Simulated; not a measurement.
Consider RbFeCl3 (cubic perovskite) (Pm-3m).

The structure was built from a prototype and need not be the compound's stable phase.

```
Rb Fe Cl
1.0
     0.00000   -4.60783    0.00000
     0.00000    0.00000    4.60783
    -4.60783    0.00000    0.00000
Rb Fe Cl
1 1 3
Direct
  0.00000 0.00000 0.00000
  0.50000 0.50000 0.50000
  0.50000 0.50000 0.00000
  0.50000 0.00000 0.50000
  0.00000 0.50000 0.50000
```

The structure was relaxed with LDA. The structure type comes from a generator and need not be one that this composition takes. The structure was generated from a model, not taken from a measurement. The runs that relaxed it are not among those shown. The program's search for lower electronic states was switched off, so nothing shows that the state found is the lowest. PAW set soft_2, made with PBE.

A constrained-RPA run (non-magnetic LDA; Fe d + anion p, bands v12 to c2, 4×4×4 mesh, medium accuracy) builds 14 functions on bands 10 eV wide, with 24.0 electrons in the window. The bare on-site interaction is 22.2 eV and the bare J 0.76 eV.

Question: Estimate U, U′ and J.

On the Fe d shell, U = 7.39 eV (33 % of the bare value), U′ = 6.15 eV, J = 0.62 eV.

The parent state is non-magnetic and the interaction static (zero frequency); U depends on the window and the orbitals, so it belongs to this model alone. A window that holds the anion p bands defines a model with explicit ligands; its U belongs to that model and is not the U of DFT+U.

Measured cost: 6.6 min on 4 threads of Intel Xeon Platinum 8259CL at 2.50GHz (Skylake/Cascade Lake), shared host (SCF and constrained RPA, LDA, RbFeCl3, 5 atoms, k-mesh 6×6×6, cutoff 420 eV, screening k-mesh 4×4×4).

[Paths, hosts, dates, memory and timing lines, banners, echoed tables and standing remarks are left out of the program output.]

[Logs are printed without paths, hosts, clocks, repeated set-up lines and the standing remarks that a program may print on its own settings, such as how far it seeks lower states.]

[Runs of the session that timed out or met a known fault of the program may be left out.]

[Hosts, paths, dates, database ids (printed as entryN), source tags and the programs' standing remarks are cut or masked in the printed files.]
